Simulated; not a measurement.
# Simulated STM of Co monolayer on Ir(100), started ferromagnetic

Aim: Tersoff-Hamann images and vacuum spectra of Co monolayer on Ir(100), started ferromagnetic.

Calculated with an electronic-structure code; plane-wave DFT, PBE, built-in PAW, in the first sound run; inputs show where later runs differ.

Most raw output is cut from this account.

**1. The starting structure**

The cell holds 10 atoms: 8 Ir and 2 Co. Cell: a = 3.840 Å, b = 3.840 Å, c = 24.557 Å, α = 90.0°, β = 90.0°, γ = 90.0°. Vacuum lies along c.

As a file:

```cif
data_structure
_symmetry_space_group_name_H-M 'P 1'
_symmetry_Int_Tables_number 1
_cell_length_a 3.8400
_cell_length_b 3.8400
_cell_length_c 24.5574
_cell_angle_alpha 90.000
_cell_angle_beta 90.000
_cell_angle_gamma 90.000
_cell_volume 362.11
loop_
_atom_site_label
_atom_site_type_symbol
_atom_site_fract_x
_atom_site_fract_y
_atom_site_fract_z
_atom_site_occupancy
Ir1 Ir 0.00000 0.00000 0.34613 1
Ir2 Ir 0.50000 0.50000 0.34613 1
Ir3 Ir 0.00000 0.50000 0.42431 1
Ir4 Ir 0.50000 0.00000 0.42431 1
Ir5 Ir 0.00000 0.00000 0.50250 1
Ir6 Ir 0.50000 0.50000 0.50250 1
Ir7 Ir 0.00000 0.50000 0.58068 1
Ir8 Ir 0.50000 0.00000 0.58068 1
Co9 Co 0.00000 0.00000 0.65387 1
Co10 Co 0.50000 0.50000 0.65387 1
```

**2. Relaxing the slab**

The structure is relaxed first, because levels and dipoles at a surface follow the positions of the outer atoms.

File input.yaml:

```yaml
crystal:
  lattice:
    - [3.84, 0.0, 0.0]
    - [0.0, 3.84, 0.0]
    - [0.0, 0.0, 24.5574468085]
  atoms:
    - { symbol: Ir, position: [0.0, 0.0, 0.3461271877] }
    - { symbol: Ir, position: [0.5, 0.5, 0.3461271877] }
    - { symbol: Ir, position: [0.0, 0.5, 0.4243112112] }
    - { symbol: Ir, position: [0.5, 0.0, 0.4243112112] }
    - { symbol: Ir, position: [0.0, 0.0, 0.5024952348] }
    - { symbol: Ir, position: [0.5, 0.5, 0.5024952348] }
    - { symbol: Ir, position: [0.0, 0.5, 0.5806792584] }
    - { symbol: Ir, position: [0.5, 0.0, 0.5806792584] }
    - { symbol: Co, position: [0.0, 0.0, 0.6538728123], spin: 3.0 }
    - { symbol: Co, position: [0.5, 0.5, 0.6538728123], spin: 3.0 }
magnetization:
  spin_polarized: true
kpoints:
  mp_grid: { grid: [7, 7, 1] }
hamiltonian:
  xc: pbe
scf:
  occupations: { method: fermi_dirac, width: 0.1 }
  convergence: { dr2_threshold: 1.0e-08 }
efield:
  axis: 3
  dipole_correction: true
  ramp_position: 0.97
  ramp_width: 0.06
relax:
  f_tol: 0.015
  max_steps: 90
  constraints: [{ sites: [0, 1, 2, 3] }]
output:
  write_potential: true
  write_density: true
  volumetric_format: npy
```

Launch:

```
$ dft run input.yaml --threads 4 --pin off --max-ram 6144MiB --backend cpu --events-out ev --progress --plain --runs-dir out
```

It took 94 s on 4 threads of Intel Xeon Platinum 8488C (Sapphire Rapids), shared host; peak memory 1.4 GiB; 6 min of CPU time.

The steps of the relaxation:

```csv
step,energy less that of the first step (eV),largest force component (eV/Å)
1,0.0000,1.0593
2,-0.0901,0.2651
3,-0.1325,0.1636
4,-0.1367,0.0441
5,-0.1368,0.0037
```

The run keeps the 16 symmetry operations that it works with, so distortions that break them were not tested.

The atoms that moved most (Å):

```csv
atom,dx,dy,dz,length
Ir7,0.000,0.000,0.078,0.078
Ir8,0.000,0.000,0.078,0.078
Co10,0.000,0.000,-0.066,0.066
Co9,0.000,0.000,-0.066,0.066
Ir5,0.000,0.000,0.022,0.022
Ir6,0.000,0.000,0.022,0.022
```

Numbers from this step:

* energy at zero smearing: -105729.4749 eV
* total moment: 4.095 μB
* work function, upper face: 4.376 eV
* work function, lower face: 5.548 eV
* dipole along the normal: 0.09550 e·Å
* step between the vacuum levels: -1.172 eV

Site moment by atom:

```csv
atom,site moment (μB)
Ir1,0.04
Ir2,0.04
Ir3,0.00
Ir4,0.00
Ir5,-0.08
Ir6,-0.08
Ir7,0.26
Ir8,0.26
Co9,1.80
Co10,1.80
```

The relaxation took 5 steps and lowered the energy by 0.14 eV; the largest force on the free atoms ends at 0.0037 eV/Å.

The work function of the upper face is 4.38 eV.

**3. Band densities for the images**

This step: plane-wave DFT, PBE, built-in PAW; Tersoff-Hamann images.

In the Tersoff-Hamann model the current follows the density of the states between the Fermi level and the bias, at the tip's place. That density is a faint tail, so the mesh is dense, empty bands are added and converged tightly, and narrow windows give the spectrum.

File input.yaml:

```yaml
crystal:
  lattice:
    - [3.84, 0.0, 0.0]
    - [0.0, 3.84, 0.0]
    - [0.0, 0.0, 24.5574468085]
  atoms:
    - { symbol: Ir, position: [0.0, 0.0, 0.3461271877] }
    - { symbol: Ir, position: [0.5, 0.5, 0.3461271877] }
    - { symbol: Ir, position: [0.0, 0.5, 0.4243112112] }
    - { symbol: Ir, position: [0.5, 0.0, 0.4243112112] }
    - { symbol: Ir, position: [0.0, 0.0, 0.5033970057] }
    - { symbol: Ir, position: [0.5, 0.5, 0.5033970057] }
    - { symbol: Ir, position: [0.0, 0.5, 0.5838544512] }
    - { symbol: Ir, position: [0.5, 0.0, 0.5838544512] }
    - { symbol: Co, position: [0.0, 0.0, 0.6511879812], spin: 3.0 }
    - { symbol: Co, position: [0.5, 0.5, 0.6511879812], spin: 3.0 }
magnetization:
  spin_polarized: true
kpoints:
  mp_grid: { grid: [16, 16, 1] }
hamiltonian:
  xc: pbe
scf:
  occupations: { method: fermi_dirac, width: 0.05 }
  convergence: { dr2_threshold: 1.0e-09 }
  n_extra_bands: 22
efield:
  axis: 3
  dipole_correction: true
  ramp_position: 0.97
  ramp_width: 0.06
output:
  band_densities:
    - { e_range: [-0.1, 0] }
    - { e_range: [-0.5, 0] }
    - { e_range: [-1.0, 0] }
    - { e_range: [0, 0.1] }
    - { e_range: [0, 0.5] }
    - { e_range: [0, 1.0] }
    - { e_range: [-2.0, -1.8] }
    - { e_range: [-1.8, -1.6] }
    - { e_range: [-1.6, -1.4] }
    - { e_range: [-1.4, -1.2] }
    - { e_range: [-1.2, -1.0] }
    - { e_range: [-1.0, -0.8] }
    - { e_range: [-0.8, -0.6] }
    - { e_range: [-0.6, -0.4] }
    - { e_range: [-0.4, -0.2] }
    - { e_range: [-0.2, 0.0] }
    - { e_range: [0.0, 0.2] }
    - { e_range: [0.2, 0.4] }
    - { e_range: [0.4, 0.6] }
    - { e_range: [0.6, 0.8] }
    - { e_range: [0.8, 1.0] }
    - { e_range: [1.0, 1.2] }
    - { e_range: [1.2, 1.4] }
    - { e_range: [1.4, 1.6] }
    - { e_range: [1.6, 1.8] }
    - { e_range: [1.8, 2.0] }
  band_residual_tolerance: 0.0001
  dos: { projected: true, e_range: [-5, 4] }
  write_potential: true
  write_density: true
  volumetric_format: npy
```

It took 2.4 min on 4 threads; peak memory 3.6 GiB.

This step gave:

```
energy at zero smearing        : -105729.4998 eV
total moment                   : 4.119 μB
work function, upper face      : 4.366 eV
work function, lower face      : 5.556 eV
dipole along the normal        : 0.09696 e·Å
decay constant at -0.1 V       : 1.047 Å⁻¹
decay constant at -0.5 V       : 1.084 Å⁻¹
decay constant at -1 V         : 1.127 Å⁻¹
decay constant at +0.1 V       : 1.092 Å⁻¹
decay constant at +0.5 V       : 1.080 Å⁻¹
decay constant at +1 V         : 1.050 Å⁻¹
step between the vacuum levels : -1.190 eV
```

Tip height over the top atom over a1 and a2. Constant current at the density 2.459e-04 e/Å^3, sample bias +0.1 V.

Ten even steps from '_' (2.34 Å) to '@' (2.61 Å):
```
@@@@@@@@%%##**++==--::..________..::--==++**##%%@@@@@@
@@@@@@%%%%##**++==--::....____....::--==++**##%%%%@@@@
@@@@%%%%####**++==--::::........::::--==++**####%%%%@@
%%%%%%####****++====----::::::::----====++****####%%%%
########****++++======------------======++++****######
**********++++++++++++============++++++++++++********
++++++++++++++++++++++++********++++++++++++++++++++++
============++++++******########******++++++==========
--------====++++****######%%%%######****++++====------
::::::::--==++++**####%%%%%%%%%%%%####**++++==--::::::
......::----==++**##%%%%@@@@@@@@%%%%##**++==----::....
____....::--==**####%%@@@@@@@@@@@@%%####**==--::....__
______..::--==**##%%%%@@@@@@@@@@@@%%%%##**==--::..____
______..::--==**##%%%%@@@@@@@@@@@@%%%%##**==--::..____
____....::--==**####%%@@@@@@@@@@@@%%####**==--::....__
......::----==++**##%%%%@@@@@@@@%%%%##**++==----::....
::::::::--==++++**####%%%%%%%%%%%%####**++++==--::::::
--------====++++****######%%%%######****++++====------
============++++++******########******++++++==========
++++++++++++++++++++++++********++++++++++++++++++++++
**********++++++++++++============++++++++++++********
########****++++======------------======++++****######
%%%%%%####****++====----::::::::----====++****####%%%%
@@@@%%%%####**++==--::::........::::--==++**####%%%%@@
@@@@@@%%%%##**++==--::....____....::--==++**##%%%%@@@@
@@@@@@@@%%##**++==--::..________..::--==++**##%%@@@@@@
@@@@@@@@%%##**++==--::..________..::--==++**##%%@@@@@@
```
Columns: a1 from 0 to 0.963; rows upwards: a2 from 0 to 0.963.

Tip height over the top atom over a1 and a2. Constant current at the density 1.058e-03 e/Å^3, sample bias +0.5 V.

Ten even steps from '0' (2.35 Å) to '9' (2.61 Å):
```
999987654321000012345678999
999887654321100112345678899
998877654322111122345677889
888776654433222233445667788
777766554443333334445566777
666665555544444444555556666
555555555555566555555555555
444444555666677666655544444
333344556677777777665544333
222234456778888887765443222
111233456788999988765433211
001123456789999998765432110
000123467789999998776432100
000123467789999998776432100
001123456789999998765432110
111233456788999988765433211
222234456778888887765443222
333344556677777777665544333
444444555666677666655544444
555555555555566555555555555
666665555544444444555556666
777766554443333334445566777
888776654433222233445667788
998877654322111122345677889
999887654321100112345678899
999987654321000012345678999
999987654321000012345678999
```
Columns: a1 from 0 to 0.963; rows upwards: a2 from 0 to 0.963.

Tip height over the top atom over a1 and a2. Constant current at the density 2.087e-04 e/Å^3, sample bias -0.1 V.

Ten even steps from '0' (2.40 Å) to '9' (2.57 Å):
```
999987654321000012345678999
999887654321100112345678899
998877654322111122345677889
888776654433222233445667788
777766555443333334455566777
666665555554444445555556666
555555555555555555555555555
444445556666777766665554444
333344556677777777665544333
122234556778888887765543222
111233456788999988765433211
001123457789999998775432110
000123457789999998775432100
000123457789999998775432100
001123457789999998775432110
111233456788999988765433211
122234556778888887765543222
333344556677777777665544333
444445556666777766665554444
555555555555555555555555555
666665555554444445555556666
777766555443333334455566777
888776654433222233445667788
998877654322111122345677889
999887654321100112345678899
999987654321000012345678999
999987654311000011345678999
```
Columns: a1 from 0 to 0.963; rows upwards: a2 from 0 to 0.963.

Tip height over the top atom over a1 and a2. Constant current at the density 1.340e-03 e/Å^3, sample bias -1 V.

Values in Å, 12 rows by 16 columns, each cell a mean:
```
2.482 2.486 2.493 2.500 2.503 2.502 2.498 2.494 2.493 2.495 2.500 2.502 2.502 2.497 2.490 2.484
2.492 2.495 2.501 2.507 2.508 2.507 2.503 2.499 2.498 2.500 2.504 2.508 2.508 2.505 2.499 2.493
2.499 2.502 2.507 2.511 2.512 2.510 2.506 2.502 2.501 2.503 2.508 2.511 2.512 2.510 2.505 2.501
2.500 2.503 2.507 2.510 2.511 2.508 2.503 2.498 2.497 2.500 2.505 2.509 2.511 2.509 2.505 2.501
2.496 2.498 2.502 2.505 2.505 2.501 2.494 2.489 2.487 2.491 2.497 2.503 2.505 2.504 2.500 2.497
2.492 2.494 2.498 2.501 2.501 2.496 2.488 2.481 2.479 2.484 2.492 2.498 2.501 2.500 2.496 2.493
2.493 2.496 2.499 2.502 2.502 2.498 2.490 2.484 2.482 2.486 2.494 2.500 2.503 2.502 2.498 2.494
2.498 2.500 2.504 2.508 2.508 2.504 2.498 2.493 2.492 2.495 2.501 2.506 2.508 2.506 2.503 2.499
2.501 2.503 2.508 2.511 2.512 2.510 2.505 2.501 2.500 2.502 2.507 2.511 2.512 2.510 2.506 2.502
2.497 2.500 2.505 2.510 2.511 2.509 2.505 2.501 2.500 2.503 2.507 2.510 2.511 2.508 2.503 2.498
2.487 2.491 2.497 2.503 2.505 2.504 2.500 2.497 2.496 2.498 2.502 2.505 2.505 2.501 2.495 2.489
2.479 2.484 2.491 2.498 2.501 2.500 2.496 2.493 2.492 2.494 2.498 2.501 2.501 2.495 2.488 2.481
```
Columns: a1 from 0 to 0.963; rows upwards: a2 from 0 to 0.963.

Density over a1 and a2. Constant height 4 Å over the top atom, sample bias +0.1 V, tip polarisation 0.4 along the up spin.

Values in units of 1e-6 e/Å³, 12 rows by 16 columns, each cell a mean:
```
7.5 7.5 7.4 7.3 7.2 7.0 6.9 6.9 6.9 6.9 7.0 7.1 7.2 7.3 7.4 7.5
7.4 7.4 7.3 7.2 7.2 7.1 7.0 7.0 7.0 7.0 7.0 7.1 7.2 7.3 7.3 7.4
7.2 7.2 7.2 7.2 7.2 7.2 7.1 7.1 7.1 7.1 7.2 7.2 7.2 7.2 7.2 7.2
7.1 7.1 7.1 7.1 7.2 7.2 7.3 7.3 7.3 7.3 7.3 7.2 7.2 7.1 7.1 7.1
6.9 6.9 7.0 7.1 7.2 7.3 7.4 7.4 7.5 7.4 7.4 7.3 7.2 7.1 7.0 6.9
6.8 6.9 7.0 7.1 7.2 7.3 7.4 7.5 7.5 7.5 7.4 7.3 7.2 7.0 6.9 6.9
6.9 6.9 7.0 7.1 7.2 7.3 7.4 7.5 7.5 7.5 7.4 7.3 7.2 7.0 6.9 6.9
7.0 7.0 7.0 7.1 7.2 7.3 7.3 7.4 7.4 7.4 7.3 7.3 7.2 7.1 7.0 7.0
7.1 7.1 7.2 7.2 7.2 7.2 7.2 7.2 7.2 7.2 7.2 7.2 7.2 7.2 7.1 7.1
7.3 7.3 7.3 7.2 7.2 7.1 7.1 7.1 7.1 7.1 7.1 7.1 7.2 7.2 7.3 7.3
7.5 7.4 7.4 7.3 7.2 7.1 7.0 6.9 6.9 6.9 7.0 7.1 7.2 7.3 7.4 7.4
7.5 7.5 7.4 7.3 7.2 7.0 6.9 6.9 6.8 6.9 7.0 7.1 7.2 7.3 7.4 7.5
```
Columns: a1 from 0 to 0.963; rows upwards: a2 from 0 to 0.963.

Table of local density of states 4 A over the top atom by energy, zero at the Fermi level; values in e/(Å³ eV):

```csv
energy (eV),mean over the cell,over the first top atom,over the second top atom,over Co (atom 9),over Ir (atom 7)
-1.90,1.4e-5,1.4e-5,1.4e-5,1.4e-5,1.3e-5
-1.70,5.2e-6,4.9e-6,4.9e-6,4.9e-6,5.4e-6
-1.50,1.9e-5,2.0e-5,2.0e-5,2.0e-5,1.8e-5
-1.30,1.4e-5,1.4e-5,1.4e-5,1.4e-5,1.3e-5
-1.10,1.9e-5,1.8e-5,1.8e-5,1.8e-5,2.0e-5
-0.90,2.2e-5,2.1e-5,2.1e-5,2.1e-5,2.3e-5
-0.70,2.6e-5,2.4e-5,2.4e-5,2.4e-5,2.7e-5
-0.50,2.8e-5,2.7e-5,2.7e-5,2.7e-5,2.9e-5
-0.30,5.5e-5,5.4e-5,5.4e-5,5.4e-5,5.5e-5
-0.10,1.1e-4,1.1e-4,1.1e-4,1.1e-4,1.1e-4
-0.05,1.0e-4,1.0e-4,1.0e-4,1.0e-4,9.9e-5
0.05,1.0e-4,1.1e-4,1.1e-4,1.1e-4,9.9e-5
0.10,9.5e-5,1.0e-4,1.0e-4,1.0e-4,9.0e-5
0.30,9.5e-5,9.9e-5,9.9e-5,9.9e-5,9.1e-5
0.50,6.3e-5,6.8e-5,6.8e-5,6.8e-5,5.7e-5
0.70,7.5e-5,7.9e-5,7.9e-5,7.9e-5,7.1e-5
0.90,8.8e-5,9.0e-5,9.0e-5,9.0e-5,8.6e-5
1.10,1.5e-4,1.5e-4,1.5e-4,1.5e-4,1.4e-4
1.30,1.5e-4,1.5e-4,1.5e-4,1.5e-4,1.5e-4
1.50,9.5e-5,9.8e-5,9.8e-5,9.8e-5,9.3e-5
1.70,2.6e-4,2.7e-4,2.7e-4,2.7e-4,2.6e-4
1.90,2.6e-4,2.6e-4,2.6e-4,2.6e-4,2.5e-4
```

The spin polarisation of the vacuum states at 4 A by energy, zero at the Fermi level:

```csv
energy (eV),mean over the cell,over the first top atom,over the second top atom,over Co (atom 9),over Ir (atom 7)
-1.90,0.873,0.884,0.883,0.884,0.863
-1.70,0.579,0.566,0.566,0.566,0.592
-1.50,0.785,0.793,0.793,0.793,0.779
-1.30,0.827,0.837,0.837,0.837,0.818
-1.10,-0.266,-0.201,-0.202,-0.201,-0.326
-0.90,0.259,0.407,0.405,0.407,0.138
-0.70,-0.231,-0.155,-0.156,-0.155,-0.291
-0.50,-0.217,-0.165,-0.166,-0.165,-0.255
-0.30,-0.398,-0.380,-0.380,-0.380,-0.414
-0.10,-0.841,-0.840,-0.840,-0.840,-0.843
-0.05,-0.704,-0.705,-0.705,-0.705,-0.704
0.05,-0.775,-0.776,-0.776,-0.776,-0.774
0.10,-0.673,-0.680,-0.680,-0.680,-0.666
0.30,-0.0810,-0.102,-0.102,-0.102,-0.0585
0.50,-0.265,-0.309,-0.308,-0.309,-0.216
0.70,0.0371,0.00920,0.00958,0.00920,0.0645
0.90,0.00845,0.00971,0.00969,0.00971,0.00808
1.10,0.542,0.538,0.538,0.538,0.547
1.30,-0.0881,-0.0788,-0.0790,-0.0788,-0.0958
1.50,-0.179,-0.186,-0.186,-0.186,-0.171
1.70,0.745,0.750,0.750,0.750,0.740
1.90,-0.559,-0.556,-0.556,-0.556,-0.561
```

States from -0.5 to 0 eV. Planar mean of the window's density against height over the top atom:

```csv
height over the top atom (Å),planar mean of the window's density (e/Å³)
1.50,0.00620
1.75,0.00385
2.00,0.00235
2.25,0.00142
2.50,8.5e-4
2.75,5.1e-4
3.00,3.0e-4
3.25,1.8e-4
3.50,1.1e-4
3.75,6.2e-5
4.00,3.6e-5
4.25,2.1e-5
4.50,1.2e-5
4.75,7.0e-6
5.00,4.0e-6
5.25,2.3e-6
5.50,1.3e-6
5.75,7.4e-7
6.00,4.2e-7
6.25,2.4e-7
6.50,1.4e-7
6.75,7.8e-8
7.00,4.4e-8
```

Projected DOS per atom over height of the atomic layer and energy from the Fermi level. Layers: Ir2 Ir2 Ir2 Ir2 Co2 from below.

Ten even steps from '0' (0.15 states/eV) to '9' (2.82 states/eV), each cell a mean:
```
00000
00000
00000
00000
00000
00000
11111
45544
43336
53237
53236
63339
52327
42326
62328
62339
42336
55643
44642
33442
23341
33351
```
Columns: height of the atomic layer (Å) from 8.5 to 16.0 (not evenly spaced); rows upwards: energy from the Fermi level (eV) from -4.97 to 3.92.

Site moment by atom:

```csv
atom,site moment (μB)
Ir1,0.04
Ir2,0.04
Ir3,-0.01
Ir4,-0.01
Ir5,-0.09
Ir6,-0.09
Ir7,0.27
Ir8,0.27
Co9,1.83
Co10,1.83
```

Spin density in the ca plane at fractional y = 0.000, with atoms of Ir and Co within 0.2 Å of it.

Ten even steps from '0' (0.0 e/Å³) to '9' (5.4 e/Å³), each cell a mean:
```
00000000000000000000000153000000000000000000
00000000000000000000000000000000000000000000
00000000000000000000000000000000000000000000
00000000000000000000000000000000000000000000
00000000000000000000000000000000000000000000
00000000000000000000000000000000000000000000
00000000000000000000000000000000000000000000
00000000000000000000000000000000000000000000
00000000000000000000000011000000000000000000
00000000000000000000000296100000000000000000
```
Columns run along c (16.0 Å, from fractional 0.29 to 0.94 of the cell), rows up along a (3.8 Å). Atoms in or near the plane, at fractional coordinates: Ir at (0.35, 0.00), Ir at (0.42, 0.50), Ir at (0.50, 0.00), Ir at (0.58, 0.50), Co at (0.65, 0.00).

Band density in the ca plane at fractional y = 0.000, with atoms of Ir and Co within 0.2 Å of it.

Values in Å⁻³, 6 rows by 16 columns, each cell a mean:
```
0.02 0.03 0.02 0.00 0.01 0.02 0.01 0.00 0.06 0.06 0.00 0.00 0.00 0.00 0.00 0.00
0.00 0.01 0.00 0.02 0.00 0.01 0.01 0.02 0.00 0.00 0.00 0.00 0.00 0.00 0.00 0.00
0.00 0.00 0.01 0.03 0.01 0.00 0.01 0.03 0.01 0.00 0.00 0.00 0.00 0.00 0.00 0.00
0.00 0.00 0.01 0.03 0.01 0.00 0.01 0.03 0.00 0.00 0.00 0.00 0.00 0.00 0.00 0.00
0.01 0.01 0.00 0.01 0.00 0.01 0.00 0.01 0.01 0.01 0.00 0.00 0.00 0.00 0.00 0.00
0.02 0.04 0.02 0.00 0.01 0.02 0.01 0.00 0.11 0.11 0.00 0.00 0.00 0.00 0.00 0.00
```
Columns run along c (16.0 Å, from fractional 0.29 to 0.94 of the cell), rows up along a (3.8 Å). Atoms in or near the plane, at fractional coordinates: Ir at (0.35, 0.00), Ir at (0.42, 0.50), Ir at (0.50, 0.00), Ir at (0.58, 0.50), Co at (0.65, 0.00).

(Continued in part 2 of 2.)

[Logs are printed without paths, hosts, clocks, repeated set-up lines and the standing remarks that a program may print on its own settings, such as how far it seeks lower states.]

[Hosts, paths, dates, database ids (printed as entryN), source tags and the programs' standing remarks are cut or masked in the printed files.]
